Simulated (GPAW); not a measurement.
# MoSe2 (bilayer of trigonal-prismatic sheets, stacked parallel): sheet polarisability

What do local fields do to the response of MoSe2 (bilayer of trigonal-prismatic sheets, stacked parallel)?

Method: LDA and many-body steps on it, plane waves, in GPAW 26.7.0.

**1. Starting point**

The cell holds 6 atoms: 2 Mo and 4 Se. Cell: a = 3.242 Å, b = 3.242 Å, c = 20.800 Å, α = 90.0°, β = 90.0°, γ = 120.0°. It derives from MoSe2. Vacuum lies along c.

Structure file:

```xyz
6
Lattice="3.2425 0.0000 0.0000 -1.6212 2.8081 0.0000 0.0000 0.0000 20.8000" Properties=species:S:1:pos:R:3
Mo    0.0000    1.8721    6.8496
Se    1.6212    0.9360    8.5051
Se    1.6212    0.9360    5.1947
Mo    0.0000    1.8721   13.9504
Se    1.6212    0.9360   15.6053
Se    1.6212    0.9360   12.2949
```

The structure was relaxed with LDA. The runs that relaxed it are not among those shown.

**2. Empty states on the mesh, 18×18×1 mesh, 118 bands**

This step: GPAW 26.7.0; DFT, LDA, plane waves, PAW.

The sums over transitions need many empty states on a uniform mesh; this step solves for them.

run.py

```python
import json
import numpy as np
from gpaw.mpi import world
from gpaw import GPAW

calc = GPAW('gs.gpw').fixed_density(kpts={'size': (18, 18, 1), 'gamma': True},
    nbands=137,
    convergence={'bands': 118},
    update_fermi_level=True,
    txt='nscf.txt')
calc.write('full.gpw', mode='all')
res = {}
kpts = calc.get_ibz_k_points()
res['kpts'] = kpts
res['eigenvalues'] = [calc.get_eigenvalues(kpt=k) for k in range(len(kpts))]
res['n_electrons'] = calc.get_number_of_electrons()

if world.rank == 0:
    with open('result.json', 'w') as f:
        json.dump(res, f, default=lambda x: x.tolist())
```

Started as:

```console
> mpirun -n 8 gpaw python run.py
```

Numbers of over 12 decimals in the logs are rounded to 6 here.

Output:

```text
Diagonalizing LCAO Hamiltonian
Converting LCAO to pw mode
convergence criteria:
- Maximum integral of absolute [eigenst]ate change: 4e-08 eV^2 / valence electron
maximum number of iterations: 100

SCF iterations
|iter     |     time |      energy | eigst |  dens |
|iter:   1|  |             | +3.62 |       |
|iter:   2|  |             | +2.38 |       |
|iter:   3|  |             | +1.35 |       |
[...]
|iter:  13|  |             | -6.93 |       |
|iter:  14|  |             | -7.38 |       |
|iter:  15|  |             | -7.83c|       |
SCF steps: 15
  __  _  _
 | _ |_)|_||  |
 |__||  | ||/\| - 26.7.0

Input parameters:
  mode=PW(ecut=450.000000),
  convergence={'bands': 118},
  gpts=array([ 16,  16, 105]),
  kpts=MonkhorstPack(size=(18, 18, 1), gamma=True),
  maxiter=100,
  nbands=137,
  occupations=Occupations(name='fermi-dirac', width=0.001, fixmagmom=False),
  parallel={},
  xc=XC(name='LDA')
# Writing to full.gpw (mode='all')
  [... matrices ...]

timing:  # [seconds]
  Total: 0.358  # ━━━━━━━━━━━━━━━━━━━━━━━━━━━━━━━━━━━━━━━━━━━━━━━━━━━━━━━━━━━
```

Run time: 91 s. Hardware: 8 MPI ranks of Arm Neoverse V1, shared host; peak memory 2.1 GiB; 11 min of CPU time.

Numbers from this step:

| Property | Result |
| --- | --- |
| gap | 1.442 eV |
| k of the valence top | 0.3333, 0.3333, 0 |
| k of the conduction bottom | 0.3333, -0.1667, 0 |
| least direct gap | 1.600 eV |
| k points computed | 37 |
| lowest point of the top converged band, above the valence top | 30.56 eV |

On this mesh the gap is 1.442 eV.

**3. RPA response**

The response function is computed on a frequency grid, with local fields up to the given cutoff.

This step: linear response, RPA, on LDA, plane waves, PAW.

run.py

```python
import json
import numpy as np
from gpaw.mpi import world
from gpaw.response.df import DielectricFunction

df = DielectricFunction('full.gpw',
    ecut=50,
    nbands=118,
    eta=0.2,
    frequencies={'type': 'nonlinear', 'domega0': 0.05, 'omega2': 10.0},
    intraband=False,
    truncation='2D',
    txt='df.txt')
res = {'optical': {}, 'eels': []}
for d in 'x':
    y0, y = df.get_polarizability(direction=d, xc='RPA', filename=None)
    res['optical'][d] = [y0.real, y0.imag, y.real, y.imag]
res['w'] = df.get_frequencies()
for q_c in [[0.0555555556, 0, 0], [0.2222222222, 0, 0], [0.5, 0, 0], [0.7777777778, 0, 0], [1.2222222222, 0, 0]]:
    res['eels'].append(df.get_eels_spectrum(q_c=q_c, xc='RPA', filename=None))

if world.rank == 0:
    with open('result.json', 'w') as f:
        json.dump(res, f, default=lambda x: x.tolist())
```

Started as:

```console
> mpirun -n 8 gpaw python run.py
```

Output:

```text
Using integrator: PointIntegrator
NonLinearFrequencyDescriptor(from 0.000 to 93.791 eV, 385 points)
Nonperiodic BCs:  [False False  True]
Using integrator: PointIntegrator
NonLinearFrequencyDescriptor(from 0.000 to 93.791 eV, 385 points)
Nonperiodic BCs:  [False False  True]

Calculating chi0 body with:
    Ground state adapter containing:
    Number of spins: 1
    Number of kpoints: 324
    Number of irreducible kpoints: 37
    Number of completely occupied states: 26
    Number of partially occupied states: 26
    Occupied states memory: 10.6640625 M / cpu

    Linear response parametrization:
    q_c: [0.0, 0.0, 0.0]
    Number of frequency points: 385
    Planewave cutoff: 50.0
    Number of bands: 118
    Number of planewaves: 137
    Broadening (eta): 0.2
    comm.size: 8
    kncomm.size: 8
    blockcomm.size: 1

    Memory estimate of potentially large arrays:
        chi0_wGG: 110.261002 M / cpu
Integrating chi0 body.

Symmetries of q_c:
    Direct symmetries (Uq -> q): 12
    Indirect symmetries (TUq -> q): 12
In total 24 allowed symmetries.

  [... matrices ...]
37 groups of equivalent kpoints. 88.580247% reduction.

Integral kind: spectral function

Calculating chi0 optical extensions with:
    Ground state adapter containing:
    Number of spins: 1
    Number of kpoints: 324
    Number of irreducible kpoints: 37
    Number of completely occupied states: 26
    Number of partially occupied states: 26
    Occupied states memory: 10.6640625 M / cpu

    Linear response parametrization:
    Number of frequency points: 385
    Planewave cutoff: 50.0
    Number of bands: 118
    Number of planewaves: 137
    Broadening (eta): 0.2
Integrating chi0 head and wings.

Symmetries of q_c:
    Direct symmetries (Uq -> q): 12
    Indirect symmetries (TUq -> q): 12
In total 24 allowed symmetries.

  [... matrices ...]
37 groups of equivalent kpoints. 88.580247% reduction.

Integral kind: spectral function wings

Calculating chi0 body with:
    Ground state adapter containing:
    Number of spins: 1
    Number of kpoints: 324
    Number of irreducible kpoints: 37
    Number of completely occupied states: 26
    Number of partially occupied states: 26
    Occupied states memory: 10.6640625 M / cpu

    Linear response parametrization:
    q_c: [0.0555555556, 0.0, 0.0]
    Number of frequency points: 385
    Planewave cutoff: 50.0
    Number of bands: 118
    Number of planewaves: 137
    Broadening (eta): 0.2
    comm.size: 8
    kncomm.size: 8
    blockcomm.size: 1

    Memory estimate of potentially large arrays:
        chi0_wGG: 110.261002 M / cpu
Integrating chi0 body.

Symmetries of q_c:
    Direct symmetries (Uq -> q): 4
    Indirect symmetries (TUq -> q): 0
In total 4 allowed symmetries.

  [... matrices ...]
171 groups of equivalent kpoints. 47.222222% reduction.

Integral kind: spectral function

[... 4 further calls ...]
```

Elapsed: 2.8 min, on 8 MPI ranks; peak memory 5.4 GiB.

Numbers from this step:

| Property | Result |
| --- | --- |
| static polarisability of the sheet (Å) | 14.18 |
| the same without local fields | 14.99 |

The static value is 14.18.

RPA, broadening 0.2 eV. Table of Im polarisability of the sheet by photon energy; read off at these points:

```csv
photon energy (eV),"xx, no local fields (Å)","xx, local fields (Å)"
0.0,0,0
2.0,9.38,7.75
3.2,20.0,20.1
4.0,15.7,15.5
6.0,9.17,8.81
8.0,3.25,3.23
10.0,5.34,4.46
12.0,2.88,2.51
14.0,1.82,1.54
16.0,1.18,1.11
18.0,0.666,0.975
20.0,0.400,0.570
22.0,0.257,0.374
24.0,0.187,0.264
26.0,0.148,0.204
28.0,0.114,0.150
30.0,0.102,0.141
32.0,0.0856,0.110
34.0,0.0697,0.114
36.0,0.203,0.106
38.0,0.627,0.0924
```

**4. RPA response, local-field cutoff (18×18×1 mesh, 118 bands, screening to 100 eV, broadening 0.2 eV)**

Changes to run.py since step 3:

```diff
@@ -6,3 +6,3 @@
 df = DielectricFunction('full.gpw',
-    ecut=50,
+    ecut=100,
     nbands=118,
@@ -18,3 +18,3 @@
 res['w'] = df.get_frequencies()
-for q_c in [[0.0555555556, 0, 0], [0.2222222222, 0, 0], [0.5, 0, 0], [0.7777777778, 0, 0], [1.2222222222, 0, 0]]:
+for q_c in [[0.5, 0, 0]]:
     res['eels'].append(df.get_eels_spectrum(q_c=q_c, xc='RPA', filename=None))
```

Started as:

```console
> mpirun -n 8 gpaw python run.py
```

Output:

```text
Using integrator: PointIntegrator
NonLinearFrequencyDescriptor(from 0.000 to 93.791 eV, 385 points)
Nonperiodic BCs:  [False False  True]
Using integrator: PointIntegrator
NonLinearFrequencyDescriptor(from 0.000 to 93.791 eV, 385 points)
Nonperiodic BCs:  [False False  True]

Calculating chi0 body with:
    Ground state adapter containing:
    Number of spins: 1
    Number of kpoints: 324
    Number of irreducible kpoints: 37
    Number of completely occupied states: 26
    Number of partially occupied states: 26
    Occupied states memory: 10.6640625 M / cpu

    Linear response parametrization:
    q_c: [0.0, 0.0, 0.0]
    Number of frequency points: 385
    Planewave cutoff: 100.0
    Number of bands: 118
    Number of planewaves: 459
    Broadening (eta): 0.2
    comm.size: 8
    kncomm.size: 8
    blockcomm.size: 1

    Memory estimate of potentially large arrays:
        chi0_wGG: 1237.673721 M / cpu
Integrating chi0 body.

Symmetries of q_c:
    Direct symmetries (Uq -> q): 12
    Indirect symmetries (TUq -> q): 12
In total 24 allowed symmetries.

  [... matrices ...]
37 groups of equivalent kpoints. 88.580247% reduction.

Integral kind: spectral function

Calculating chi0 optical extensions with:
    Ground state adapter containing:
    Number of spins: 1
    Number of kpoints: 324
    Number of irreducible kpoints: 37
    Number of completely occupied states: 26
    Number of partially occupied states: 26
    Occupied states memory: 10.6640625 M / cpu

    Linear response parametrization:
    Number of frequency points: 385
    Planewave cutoff: 100.0
    Number of bands: 118
    Number of planewaves: 459
    Broadening (eta): 0.2
Integrating chi0 head and wings.

Symmetries of q_c:
    Direct symmetries (Uq -> q): 12
    Indirect symmetries (TUq -> q): 12
In total 24 allowed symmetries.

  [... matrices ...]
37 groups of equivalent kpoints. 88.580247% reduction.

Integral kind: spectral function wings

Calculating chi0 body with:
    Ground state adapter containing:
    Number of spins: 1
    Number of kpoints: 324
    Number of irreducible kpoints: 37
    Number of completely occupied states: 26
    Number of partially occupied states: 26
    Occupied states memory: 10.6640625 M / cpu

    Linear response parametrization:
    q_c: [0.5, 0.0, 0.0]
    Number of frequency points: 385
    Planewave cutoff: 100.0
    Number of bands: 118
    Number of planewaves: 414
    Broadening (eta): 0.2
    comm.size: 8
    kncomm.size: 8
    blockcomm.size: 1

    Memory estimate of potentially large arrays:
        chi0_wGG: 1006.888733 M / cpu
Integrating chi0 body.

Symmetries of q_c:
    Direct symmetries (Uq -> q): 4
    Indirect symmetries (TUq -> q): 4
In total 8 allowed symmetries.

  [... matrices ...]
91 groups of equivalent kpoints. 71.913580% reduction.

Integral kind: spectral function
```

It took 2 min on 8 MPI ranks; peak memory 30 GiB.

Numbers from this step:

| Item | Value |
| --- | --- |
| static polarisability of the sheet (Å) | 13.68 |
| the same without local fields | 14.99 |

The static value is 13.68.

RPA, broadening 0.2 eV. Im polarisability of the sheet against photon energy; read off at these points:

```csv
photon energy (eV),"xx, no local fields (Å)","xx, local fields (Å)"
0.0,0,0
1.0,0.914,0.751
2.0,9.38,6.85
3.0,18.7,18.2
3.2,20.0,19.8
4.0,15.7,15.1
5.0,10.4,9.24
6.0,9.17,8.75
7.0,3.87,3.96
8.0,3.25,3.28
9.0,3.30,3.01
10.0,5.34,4.49
10.2,5.35,4.52
11.0,4.54,4.02
12.0,2.88,2.56
13.0,2.72,2.44
14.0,1.82,1.57
15.0,1.69,1.46
16.0,1.18,1.13
17.0,0.953,0.836
18.0,0.666,0.973
19.0,0.492,0.709
20.0,0.400,0.569
21.0,0.322,0.460
22.0,0.257,0.374
23.0,0.217,0.314
24.0,0.187,0.265
25.0,0.178,0.241
26.0,0.148,0.205
27.0,0.130,0.180
28.0,0.114,0.151
29.0,0.101,0.142
30.0,0.102,0.143
31.0,0.0891,0.125
32.0,0.0856,0.112
33.0,0.0800,0.117
34.0,0.0697,0.111
35.0,0.0731,0.105
36.0,0.203,0.0956
37.0,1.20,0.0834
38.0,0.627,0.0793
39.0,0.337,0.108
```

**5. RPA response, fewer bands (18×18×1 mesh, 28 bands, screening to 50 eV, broadening 0.2 eV)**

Changes to run.py since step 4:

```diff
@@ -6,4 +6,4 @@
 df = DielectricFunction('full.gpw',
-    ecut=100,
-    nbands=118,
+    ecut=50,
+    nbands=28,
     eta=0.2,
@@ -18,3 +18,3 @@
 res['w'] = df.get_frequencies()
-for q_c in [[0.5, 0, 0]]:
+for q_c in []:
     res['eels'].append(df.get_eels_spectrum(q_c=q_c, xc='RPA', filename=None))
```

Started as:

```console
> mpirun -n 8 gpaw python run.py
```

Output:

```text
Using integrator: PointIntegrator
NonLinearFrequencyDescriptor(from 0.000 to 64.273 eV, 352 points)
Nonperiodic BCs:  [False False  True]
Using integrator: PointIntegrator
NonLinearFrequencyDescriptor(from 0.000 to 64.273 eV, 352 points)
Nonperiodic BCs:  [False False  True]

Calculating chi0 body with:
    Ground state adapter containing:
    Number of spins: 1
    Number of kpoints: 324
    Number of irreducible kpoints: 37
    Number of completely occupied states: 26
    Number of partially occupied states: 26
    Occupied states memory: 10.6640625 M / cpu

    Linear response parametrization:
    q_c: [0.0, 0.0, 0.0]
    Number of frequency points: 352
    Planewave cutoff: 50.0
    Number of bands: 28
    Number of planewaves: 137
    Broadening (eta): 0.2
    comm.size: 8
    kncomm.size: 8
    blockcomm.size: 1

    Memory estimate of potentially large arrays:
        chi0_wGG: 100.81005859375 M / cpu
Integrating chi0 body.

Symmetries of q_c:
    Direct symmetries (Uq -> q): 12
    Indirect symmetries (TUq -> q): 12
In total 24 allowed symmetries.

  [... matrices ...]
37 groups of equivalent kpoints. 88.580247% reduction.

Integral kind: spectral function

Calculating chi0 optical extensions with:
    Ground state adapter containing:
    Number of spins: 1
    Number of kpoints: 324
    Number of irreducible kpoints: 37
    Number of completely occupied states: 26
    Number of partially occupied states: 26
    Occupied states memory: 10.6640625 M / cpu

    Linear response parametrization:
    Number of frequency points: 352
    Planewave cutoff: 50.0
    Number of bands: 28
    Number of planewaves: 137
    Broadening (eta): 0.2
Integrating chi0 head and wings.

Symmetries of q_c:
    Direct symmetries (Uq -> q): 12
    Indirect symmetries (TUq -> q): 12
In total 24 allowed symmetries.

  [... matrices ...]
37 groups of equivalent kpoints. 88.580247% reduction.

Integral kind: spectral function wings
```

Run time: 9.4 s. Hardware: 8 MPI ranks; peak memory 4.4 GiB.

This step gave:

| Item | Value |
| --- | --- |
| static polarisability of the sheet (Å) | 6.315 |
| the same without local fields | 6.658 |

**6. RPA response, scissors (18×18×1 mesh, 118 bands, screening to 50 eV, broadening 0.2 eV)**

Changes to run.py since step 5:

```diff
@@ -7,3 +7,3 @@
     ecut=50,
-    nbands=28,
+    nbands=118,
     eta=0.2,
@@ -12,2 +12,3 @@
     truncation='2D',
+    eshift=0.5,
     txt='df.txt')
```

Started as:

```console
> mpirun -n 8 gpaw python run.py
```

Output:

```text
Using integrator: PointIntegrator
NonLinearFrequencyDescriptor(from 0.000 to 93.791 eV, 385 points)
Nonperiodic BCs:  [False False  True]
Using integrator: PointIntegrator
NonLinearFrequencyDescriptor(from 0.000 to 93.791 eV, 385 points)
Nonperiodic BCs:  [False False  True]

Calculating chi0 body with:
    Ground state adapter containing:
    Number of spins: 1
    Number of kpoints: 324
    Number of irreducible kpoints: 37
    Number of completely occupied states: 26
    Number of partially occupied states: 26
    Occupied states memory: 10.6640625 M / cpu

[...]
Number of spins: 1
    Number of kpoints: 324
    Number of irreducible kpoints: 37
    Number of completely occupied states: 26
    Number of partially occupied states: 26
    Occupied states memory: 10.6640625 M / cpu

    Linear response parametrization:
    Number of frequency points: 385
    Planewave cutoff: 50.0
    Number of bands: 118
    Number of planewaves: 137
    Broadening (eta): 0.2
Integrating chi0 head and wings.

Symmetries of q_c:
    Direct symmetries (Uq -> q): 12
    Indirect symmetries (TUq -> q): 12
In total 24 allowed symmetries.

  [... matrices ...]
37 groups of equivalent kpoints. 88.580247% reduction.

Integral kind: spectral function wings
```

Wall time 20 s (8 MPI ranks); peak memory 4.3 GiB.

Numbers from this step:

- static polarisability of the sheet (Å): 12.46
- the same without local fields: 13.11

The static value is 12.46.

RPA, broadening 0.2 eV. Im polarisability of the sheet against photon energy; read off at these points:

```csv
photon energy (eV),"xx, no local fields (Å)","xx, local fields (Å)"
0.0,0,0
2.0,3.17,2.69
3.6,19.7,19.8
4.0,18.4,18.9
6.0,9.58,8.61
8.0,3.35,3.33
10.0,4.57,3.78
10.6,5.36,4.49
12.0,3.43,3.01
14.0,2.02,1.81
16.0,1.37,1.23
18.0,0.806,1.01
20.0,0.434,0.626
22.0,0.294,0.434
24.0,0.204,0.300
26.0,0.162,0.226
28.0,0.115,0.159
30.0,0.103,0.140
32.0,0.0874,0.119
34.0,0.0737,0.117
36.0,0.0957,0.115
38.0,1.15,0.0903
```

**7. RPA response, q off the mesh (18×18×1 mesh, 118 bands, screening to 30 eV, broadening 0.2 eV)**

Changes to run.py since step 6:

```diff
@@ -6,3 +6,3 @@
 df = DielectricFunction('full.gpw',
-    ecut=50,
+    ecut=30,
     nbands=118,
@@ -12,3 +12,2 @@
     truncation='2D',
-    eshift=0.5,
     txt='df.txt')
@@ -19,3 +18,3 @@
 res['w'] = df.get_frequencies()
-for q_c in []:
+for q_c in [[0.137, 0, 0]]:
     res['eels'].append(df.get_eels_spectrum(q_c=q_c, xc='RPA', filename=None))
```

Started as:

```console
> mpirun -n 8 gpaw python run.py
```

Output:

```text
Using integrator: PointIntegrator
NonLinearFrequencyDescriptor(from 0.000 to 93.791 eV, 385 points)
Nonperiodic BCs:  [False False  True]
Using integrator: PointIntegrator
NonLinearFrequencyDescriptor(from 0.000 to 93.791 eV, 385 points)
Nonperiodic BCs:  [False False  True]

Calculating chi0 body with:
    Ground state adapter containing:
    Number of spins: 1
    Number of kpoints: 324
    Number of irreducible kpoints: 37
    Number of completely occupied states: 26
    Number of partially occupied states: 26
    Occupied states memory: 10.6640625 M / cpu

[...]
Number of frequency points: 385
    Planewave cutoff: 30.0
    Number of bands: 118
    Number of planewaves: 83
    Broadening (eta): 0.2
    comm.size: 8
    kncomm.size: 8
    blockcomm.size: 1

    Memory estimate of potentially large arrays:
        chi0_wGG: 40.470352 M / cpu
Integrating chi0 body.

Symmetries of q_c:
    Direct symmetries (Uq -> q): 4
    Indirect symmetries (TUq -> q): 0
In total 4 allowed symmetries.

  [... matrices ...]
171 groups of equivalent kpoints. 47.222222% reduction.

Integral kind: spectral function

--- the script ended with ---
ValueError: Requested k-point is not on the grid. Please check that your q-points of interest are commensurate with the k-point grid.
```

The job ended after 27 s (8 MPI ranks; peak memory 3.2 GiB).

The run stopped with an error after 27 s.

The program's words: ValueError: Requested k-point is not on the grid. Please check that your q-points of interest are commensurate with the k-point grid.

The fault put into this input: q off the mesh.

**8. The runs together**

Times are wall times on 8 MPI ranks of Arm Neoverse V1, shared host, good to a factor of about two.

The polarisability of a sheet is α = (ε − 1) L / 4π, with L the height of the cell, and does not depend on L.

```csv
run,static polarisability (Å),without local fields,time
RPA response,14.18,14.99,2.8 min
"RPA response, local-field cutoff (18×18×1 mesh, 118 bands, screening to 100 eV, broadening 0.2 eV)",13.68,14.99,2 min
"RPA response, fewer bands (18×18×1 mesh, 28 bands, screening to 50 eV, broadening 0.2 eV)",6.31,6.66,9.4 s
"RPA response, scissors (18×18×1 mesh, 118 bands, screening to 50 eV, broadening 0.2 eV)",12.46,13.11,20 s
```

**9. Outcome**

```json
{"RPA response": "static polarisability (Å) 14.18", "RPA response, local-field cutoff (18×18×1 mesh, 118 bands, screening to 100 eV, broadening 0.2 eV)": "static polarisability (Å) 13.68", "RPA response, fewer bands (18×18×1 mesh, 28 bands, screening to 50 eV, broadening 0.2 eV)": "static polarisability (Å) 6.31", "RPA response, scissors (18×18×1 mesh, 118 bands, screening to 50 eV, broadening 0.2 eV)": "static polarisability (Å) 12.46"}
```

In the optical limit the electronic static polarisability (Å) is 14.18, against 14.99 without local fields. RPA response, local-field cutoff (18×18×1 mesh, 118 bands, screening to 100 eV, broadening 0.2 eV): static polarisability (Å) = 13.68. RPA response, fewer bands (18×18×1 mesh, 28 bands, screening to 50 eV, broadening 0.2 eV): static polarisability (Å) = 6.31. RPA response, scissors (18×18×1 mesh, 118 bands, screening to 50 eV, broadening 0.2 eV): static polarisability (Å) = 12.46. ε(0) converges slowly with a Γ-centred mesh, and this one is not shown settled. Unless a shift is named, the levels are those of the density functional, and only a kernel with a long-range part can bind an exciton.

[Paths, hosts, dates, memory and timing lines, banners, echoed tables and standing remarks are left out of the program output.]

[Logs are printed without paths, hosts, clocks, repeated set-up lines and the standing remarks that a program may print on its own settings, such as how far it seeks lower states.]

[Runs of the session that timed out or met a known fault of the program may be left out.]

[Hosts, paths, dates, database ids (printed as entryN), source tags and the programs' standing remarks are cut or masked in the printed files.]
